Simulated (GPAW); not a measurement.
# Settings that the conductance of a Co chain with one bond drawn out by 1.4 Å needs, part 5 of 5

Aim: the cheapest settings that leave the conductance of a Co chain with one bond drawn out by 1.4 Å unchanged.

GPAW 26.7.0; GPAW LCAO, PAW setups; Landauer transmission from Green's functions with principal layers (ASE), zero bias.

So far. Step 17 (Grid spacing: h = 0.16): The conductance equals that of the base run to 0.2 %. Step 18 (Varying the grid spacing): The conductance equals that of the base run to 0.2 %.

## 20. Varying the k-points along the lead: lead_nz = 2

The lead's own mesh along the current sets its density and potential; where the lead is aligned to the junction's end layer, a rigid shift drops out.

This step: GPAW LCAO, PAW setups; Landauer transmission from Green's functions with principal layers (ASE), zero bias (GPAW 26.7.0).

run.py

```python
import json
import numpy as np
from ase import Atoms
from ase.transport.calculators import TransportCalculator
from gpaw import GPAW, FermiDirac
from gpaw.lcao.tools import get_lcao_hamiltonian
from scipy.linalg import eigh

# The junction with lead layers at both ends, along the third cell vector
device = Atoms(
    ['Co', 'Co', 'Co', 'Co', 'Co', 'Co', 'Co', 'Co', 'Co', 'Co'],
    positions=[
        [4.50000, 4.50000, 1.07500],
        [4.50000, 4.50000, 3.22500],
        [4.50000, 4.50000, 5.37500],
        [4.50000, 4.50000, 7.52500],
        [4.50000, 4.50000, 9.67500],
        [4.50000, 4.50000, 13.22500],
        [4.50000, 4.50000, 15.37500],
        [4.50000, 4.50000, 17.52500],
        [4.50000, 4.50000, 19.67500],
        [4.50000, 4.50000, 21.82500]],
    cell=[[9.0, 0.0, 0.0], [0.0, 9.0, 0.0], [0.0, 0.0, 22.9]],
    pbc=True,
    magmoms=[2.0, 2.0, 2.0, 2.0, 2.0, 2.0, 2.0, 2.0, 2.0, 2.0])

# One principal layer of the lead: the first 3 atoms of the device
lead = Atoms(
    ['Co', 'Co', 'Co'],
    positions=[
        [4.50000, 4.50000, 1.07500],
        [4.50000, 4.50000, 3.22500],
        [4.50000, 4.50000, 5.37500]],
    cell=[[9.0, 0.0, 0.0], [0.0, 9.0, 0.0], [0.0, 0.0, 6.45]],
    pbc=True,
    magmoms=[2.0, 2.0, 2.0])

settings = dict(mode='lcao', basis='szp(dzp)', xc='LDA', h=0.18,
                occupations=FermiDirac(0.1), maxiter=250,
                mixer=dict(beta=0.05, nmaxold=8, weight=100.0),
                convergence=dict(density=0.0001))
energies = np.arange(-2, 2 + 1e-9, 0.05)
eta = 0.0001
n1, n2 = 1, 1
# k and -k transmit alike, so half of the mesh across the current serves
mesh = [(i, j) for i in range(n1) for j in range(n2) if (i, j) <= (-i % n1, -j % n2)]
weights = np.array([1 if (i, j) == (-i % n1, -j % n2) else 2 for i, j in mesh]) / (n1 * n2)

# [... helper functions left out ...]
fermi_lead = ground_state(lead, (1, 1, 2), 'lead.txt')
fermi_device = ground_state(device, (1, 1, 4), 'device.txt')
# [... loop over the mesh left out, but for ...]
        # Shift the lead onto the potential of the device's first layer
        shift = ((H[:, 0, 0] - H0[:, 0, 0]) / S0[0, 0]).real.mean()
# [...]
kT = 8.617333e-5 * 300
bias = [0.1, 0.2, 0.5, 1.0, 1.5, 2.0]
# [... integrals and printing left out ...]
```

Launch:

```sh
$ OMP_NUM_THREADS=1 OPENBLAS_NUM_THREADS=1 python run.py
```

Output:

```text
basis functions: device 90, principal layer 27
Fermi level: lead -1.5442 eV, device -0.8117 eV; lead shifted by -0.5562 eV
largest coupling past the next layer 3.41e-05 eV, largest misfit of the first layer 0.989 eV
  E-E_F (eV)   T up        T down      [channel counts left out]
    -2.000    5.4384e-01  5.4766e-01
    -1.950    5.7399e-01  5.5414e-01
    -1.900    6.1170e-01  5.6074e-01
    -1.850    6.5379e-01  5.6749e-01
    -1.800    7.0320e-01  5.7448e-01
    -1.750    7.6787e-01  5.8191e-01
    -1.700    9.0664e-01  5.9028e-01
    -1.650    9.9678e-01  6.0073e-01
    -1.600    9.4264e-01  6.1240e-01
    -1.550    2.5852e-04  6.0958e-01
    -1.500    1.9053e-03  6.0701e-01
    -1.450    1.4357e-02  6.1051e-01
    -1.400    5.3091e-02  6.1632e-01
    -1.350    8.9792e-02  6.2122e-01
    -1.300    1.1541e-01  6.2478e-01
    -1.250    1.2448e-01  6.2852e-01
[...]
1.650    4.1938e-01  3.5420e-01
     1.700    4.1679e-01  3.5738e-01
     1.750    4.1426e-01  3.5983e-01
     1.800    4.1176e-01  3.6168e-01
     1.850    4.0932e-01  3.6301e-01
     1.900    4.0692e-01  3.6392e-01
     1.950    4.0456e-01  3.6448e-01
     2.000    4.0225e-01  3.6476e-01
conductance at 300 K: 0.56638 G0 a cell; thermopower 10.26 uV/K
current from the zero-bias T(E) at 0.1 V: 4.3621 uA
current from the zero-bias T(E) at 0.2 V: 8.5761 uA
current from the zero-bias T(E) at 0.5 V: 19.555 uA
current from the zero-bias T(E) at 1.0 V: 35.747 uA
current from the zero-bias T(E) at 1.5 V: 54.321 uA
current from the zero-bias T(E) at 2.0 V: 70.69 uA
```

Run time: 64 s. Hardware: 1 thread of Arm Neoverse V2, shared host; peak memory 1.3 GiB.

Numbers from this step:

- conductance: 0.5664 G₀
- largest coupling past the next principal layer: 3.41e-5 eV
- largest misfit of the first principal layer: 0.9893 eV
- shift that aligns the lead: -0.5562 eV
- transmission at the Fermi level, spin up: 0.4739
- transmission at the Fermi level, spin down: 0.6820

Each spin. The transmission, zone mean by energy, zero at the Fermi level:

```
energy (eV)  T, spin up  T, spin down
      -2.00       0.544         0.548
      -1.90       0.612         0.561
      -1.80       0.703         0.574
      -1.70       0.907         0.590
      -1.65       0.997         0.601
      -1.55      2.6e-4         0.610
      -1.45      0.0144         0.611
      -1.35      0.0898         0.621
      -1.25       0.124         0.629
      -1.15      0.0456         0.635
      -1.10       0.687         0.637
      -1.05       0.460         0.639
      -0.90       0.398         0.639
      -0.80       0.404         0.635
      -0.70       0.414         0.625
      -0.60       0.426         0.612
      -0.50       0.437         0.601
      -0.40       0.447         0.603
      -0.25       0.460         0.667
      -0.15       0.467         0.743
      -0.05       0.472         0.742
       0.00       0.474         0.682
       0.05       0.476         0.576
       0.15       0.478         0.283
       0.25       0.479        0.0411
       0.30       0.479       0.00435
       0.40       0.478       0.00185
       0.50       0.476         0.777
       0.60       0.473         0.411
       0.70       0.469         0.167
       0.80       0.465         0.157
       0.90       0.460         0.226
       1.05       0.452         0.223
       1.15       0.447         0.258
       1.25       0.441         0.289
       1.35       0.436         0.313
       1.45       0.430         0.332
       1.55       0.425         0.345
       1.70       0.417         0.357
       1.80       0.412         0.362
       1.90       0.407         0.364
       2.00       0.402         0.365
```

Not self-consistent under bias; the bias window is split evenly. Table of current through one cell, from the zero-bias transmission by bias:

```
bias (V)  current through one cell, from the zero-bias transmission (μA)
   0.100                                                            4.36
   0.200                                                            8.58
   0.500                                                            19.6
   1.000                                                            35.7
   1.500                                                            54.3
   2.000                                                            70.7
```

The conductance, 0.566 G₀, lies 15 % above that of the base run. The first layer now differs from the lead by 0.99 eV after a shift of -0.56 eV, a far poorer match of lead and junction than at the start, whatever the conductance shows.

## 21. Varying the k-points along the lead: lead_nz = 4

Edit run.py of step 20 so:

```diff
@@ -49,3 +49,3 @@
 # [... helper functions left out ...]
-fermi_lead = ground_state(lead, (1, 1, 2), 'lead.txt')
+fermi_lead = ground_state(lead, (1, 1, 4), 'lead.txt')
 fermi_device = ground_state(device, (1, 1, 4), 'device.txt')
```

Output:

```text
basis functions: device 90, principal layer 27
Fermi level: lead -0.6240 eV, device -0.8117 eV; lead shifted by 0.0413 eV
largest coupling past the next layer 3.42e-05 eV, largest misfit of the first layer 0.117 eV
  E-E_F (eV)   T up        T down      [channel counts left out]
    -2.000    5.7042e-01  5.5322e-01
    -1.950    5.6697e-01  5.5974e-01
    -1.900    5.6497e-01  5.6619e-01
    -1.850    5.6503e-01  5.7264e-01
    -1.800    5.6177e-01  5.7920e-01
    -1.750    5.7121e-01  5.8637e-01
    -1.700    5.7802e-01  6.0727e-01
    -1.650    5.8677e-01  6.0017e-01
    -1.600    5.9579e-01  6.0444e-01
    -1.550    6.0884e-01  6.0878e-01
    -1.500    6.2123e-01  6.1293e-01
    -1.450    6.3327e-01  6.1601e-01
    -1.400    6.4338e-01  6.1851e-01
    -1.350    6.4925e-01  6.2056e-01
    -1.300    6.4782e-01  6.2245e-01
    -1.250    6.3579e-01  6.2436e-01
[...]
1.650    4.3147e-01  3.1747e-01
     1.700    4.2966e-01  3.2540e-01
     1.750    4.2781e-01  3.3288e-01
     1.800    4.2590e-01  3.3987e-01
     1.850    4.2395e-01  3.4637e-01
     1.900    4.2196e-01  3.5238e-01
     1.950    4.1993e-01  3.5792e-01
     2.000    4.1786e-01  3.6302e-01
conductance at 300 K: 0.48772 G0 a cell; thermopower 0.1845 uV/K
current from the zero-bias T(E) at 0.1 V: 3.7797 uA
current from the zero-bias T(E) at 0.2 V: 7.5643 uA
current from the zero-bias T(E) at 0.5 V: 18.975 uA
current from the zero-bias T(E) at 1.0 V: 37.869 uA
current from the zero-bias T(E) at 1.5 V: 54.906 uA
current from the zero-bias T(E) at 2.0 V: 70.694 uA
```

It took 66 s on 1 thread; peak memory 1.3 GiB.

Numbers from this step:

* conductance: 0.4877 G₀
* largest coupling past the next principal layer: 3.42e-5 eV
* largest misfit of the first principal layer: 0.1174 eV
* shift that aligns the lead: 0.04131 eV
* transmission at the Fermi level, spin up: 0.4440
* transmission at the Fermi level, spin down: 0.5308

Each spin. The transmission, zone mean by energy, zero at the Fermi level:

```
energy (eV)  T, spin up  T, spin down
      -2.00       0.570         0.553
      -1.90       0.565         0.566
      -1.80       0.562         0.579
      -1.70       0.578         0.607
      -1.55       0.609         0.609
      -1.45       0.633         0.616
      -1.35       0.649         0.621
      -1.25       0.636         0.624
      -1.15       0.573         0.628
      -1.05       0.482         0.631
      -0.90       0.387         0.630
      -0.80       0.399         0.627
      -0.70       0.407         0.621
      -0.60       0.415         0.611
      -0.50       0.422         0.599
      -0.40       0.428         0.585
      -0.25       0.435         0.560
      -0.15       0.439         0.545
      -0.05       0.442         0.534
       0.00       0.444         0.531
       0.05       0.445         0.529
       0.15       0.448         0.529
       0.25       0.450         0.528
       0.40       0.451         0.496
       0.50       0.452         0.423
       0.60       0.452         0.306
       0.70       0.452         0.194
       0.80       0.451         0.115
       0.90       0.450         0.146
       1.05       0.448         0.187
       1.15       0.446         0.213
       1.25       0.444         0.238
       1.35       0.441         0.261
       1.45       0.438         0.282
       1.55       0.435         0.300
       1.70       0.430         0.325
       1.80       0.426         0.340
       1.90       0.422         0.352
       2.00       0.418         0.363
```

Not self-consistent under bias; the bias window is split evenly. Current through one cell, from the zero-bias transmission against bias:

```
bias (V)  current through one cell, from the zero-bias transmission (μA)
   0.100                                                            3.78
   0.200                                                            7.56
   0.500                                                            19.0
   1.000                                                            37.9
   1.500                                                            54.9
   2.000                                                            70.7
```

The conductance, 0.488 G₀, lies 1.2 % below that of the base run.

## 22. K-points along the lead: lead_nz = 8

Edit run.py of step 21 so:

```diff
@@ -49,3 +49,3 @@
 # [... helper functions left out ...]
-fermi_lead = ground_state(lead, (1, 1, 4), 'lead.txt')
+fermi_lead = ground_state(lead, (1, 1, 8), 'lead.txt')
 fermi_device = ground_state(device, (1, 1, 4), 'device.txt')
```

Output:

```text
basis functions: device 90, principal layer 27
Fermi level: lead -0.6670 eV, device -0.8117 eV; lead shifted by 0.0284 eV
largest coupling past the next layer 3.42e-05 eV, largest misfit of the first layer 0.106 eV
  E-E_F (eV)   T up        T down      [channel counts left out]
    -2.000    5.7716e-01  5.5831e-01
    -1.950    5.7548e-01  5.6492e-01
    -1.900    5.7457e-01  5.7136e-01
[...]
1.950    4.2160e-01  3.6282e-01
     2.000    4.1957e-01  3.6747e-01
conductance at 300 K: 0.49426 G0 a cell; thermopower 0.5983 uV/K
current from the zero-bias T(E) at 0.1 V: 3.8291 uA
current from the zero-bias T(E) at 0.2 V: 7.6555 uA
current from the zero-bias T(E) at 0.5 V: 19.087 uA
current from the zero-bias T(E) at 1.0 V: 37.691 uA
current from the zero-bias T(E) at 1.5 V: 54.782 uA
current from the zero-bias T(E) at 2.0 V: 70.513 uA
```

Wall time 66 s (1 thread); peak memory 1.3 GiB.

Each spin. Transmission, zone mean against energy, zero at the Fermi level:

```
energy (eV)  T, spin up  T, spin down
      -2.00       0.577         0.558
      -1.85       0.575         0.578
      -1.70       0.585         0.601
      -1.60       0.599         0.608
      -1.45       0.628         0.616
      -1.35       0.642         0.620
      -1.30       0.642         0.621
      -1.15       0.572         0.625
      -1.05       0.477         0.627
      -0.90       0.387         0.625
      -0.75       0.403         0.620
      -0.60       0.415         0.609
      -0.50       0.421         0.599
      -0.35       0.430         0.581
      -0.20       0.437         0.565
      -0.05       0.442         0.550
       0.00       0.444         0.545
       0.05       0.445         0.539
       0.20       0.448         0.516
       0.35       0.451         0.473
       0.50       0.452         0.399
       0.60       0.452         0.326
       0.75       0.452         0.123
       0.90       0.450         0.147
       1.05       0.448         0.188
       1.15       0.446         0.216
       1.30       0.443         0.255
       1.45       0.439         0.288
       1.60       0.434         0.316
       1.70       0.431         0.332
       1.85       0.426         0.352
       2.00       0.420         0.367
```

The conductance equals that of the base run to 0.2 %.

## 23. Varying the k-points along the lead: lead_nz = 30

Edit run.py of step 22 so:

```diff
@@ -49,3 +49,3 @@
 # [... helper functions left out ...]
-fermi_lead = ground_state(lead, (1, 1, 8), 'lead.txt')
+fermi_lead = ground_state(lead, (1, 1, 30), 'lead.txt')
 fermi_device = ground_state(device, (1, 1, 4), 'device.txt')
```

Output:

```text
basis functions: device 90, principal layer 27
Fermi level: lead -0.6731 eV, device -0.8117 eV; lead shifted by 0.0190 eV
largest coupling past the next layer 3.42e-05 eV, largest misfit of the first layer 0.082 eV
  E-E_F (eV)   T up        T down      [channel counts left out]
    -2.000    5.7369e-01  5.5523e-01
    -1.950    5.7150e-01  5.6178e-01
    -1.900    5.7079e-01  5.6824e-01
[...]
1.950    4.2018e-01  3.6107e-01
     2.000    4.1810e-01  3.6569e-01
conductance at 300 K: 0.49363 G0 a cell; thermopower 0.5348 uV/K
current from the zero-bias T(E) at 0.1 V: 3.8244 uA
current from the zero-bias T(E) at 0.2 V: 7.6472 uA
current from the zero-bias T(E) at 0.5 V: 19.081 uA
current from the zero-bias T(E) at 1.0 V: 37.731 uA
current from the zero-bias T(E) at 1.5 V: 54.857 uA
current from the zero-bias T(E) at 2.0 V: 70.643 uA
```

Wall time 70 s (1 thread); peak memory 1.3 GiB.

The conductance equals that of the base run to 0.2 %.

## 24. Convergence in the k-points along the lead

The runs and the base run on one axis.

This step: convergence of the conductance (GPAW 26.7.0).

The conductance by k-points along the lead:

```
k-points along the lead  conductance (G₀)
                    2.0             0.566
                    4.0             0.488
                    8.0             0.494
                   18.0             0.494
                   30.0             0.494
```

## 25. Outcome

* conductance at the base settings: 0.494 G₀
* range over the lead periods between scatterer and principal layer (0 to 6): 0.486 to 0.501 G₀
* range over the width of the vacuum box (5 to 13 Å): 0.477 to 0.495 G₀
* range over the grid spacing (0.14 to 0.3 Å): 0.494 to 0.506 G₀
* range over the k-points along the lead (2 to 30): 0.488 to 0.566 G₀

In words: At the base settings the conductance, averaged at 300 K, is 0.494 G₀. In the lead periods between scatterer and principal layer, no value tried moves the conductance by 3 %. In the width of the vacuum box, 6 Å already gives the conductance within 3 % of the finest value tried; currents at finite bias may need more. In the grid spacing, no value tried moves the conductance by 3 %. In the k-points along the lead, 4 already gives the conductance within 3 % of the finest value tried; currents at finite bias may need more. T is read at the junction's Fermi level after the lead is aligned to it, so the test of the lead's mesh is blind to a shift of the lead's own level, and the junction's own mesh wasn't varied. Over the ranges tried, the k-points along the lead moves it most, counted as a ratio. The geometry was built from estimated bond lengths and not relaxed, so the numbers describe this model structure. The moments started parallel, and no other order was tried; chains of Cr or Mn atoms, among others, may prefer antiparallel neighbours. An evenly spaced straight chain is an idealisation: free chains tend to dimerise, zigzag or, where a band edge lies near the Fermi level, turn magnetic. The currents use the zero-bias T(E) throughout, which holds only while the bias is small against the distance to the nearest feature. One magnetic start was tried; another order may lie lower. The thermopower isn't quoted: it samples T(E) farther from the Fermi level than the conductance does, and the energy grid wasn't tested for it.

[Logs are printed without paths, hosts, clocks, repeated set-up lines and the standing remarks that a program may print on its own settings, such as how far it seeks lower states.]

[Hosts, paths, dates, database ids (printed as entryN), source tags and the programs' standing remarks are cut or masked in the printed files.]
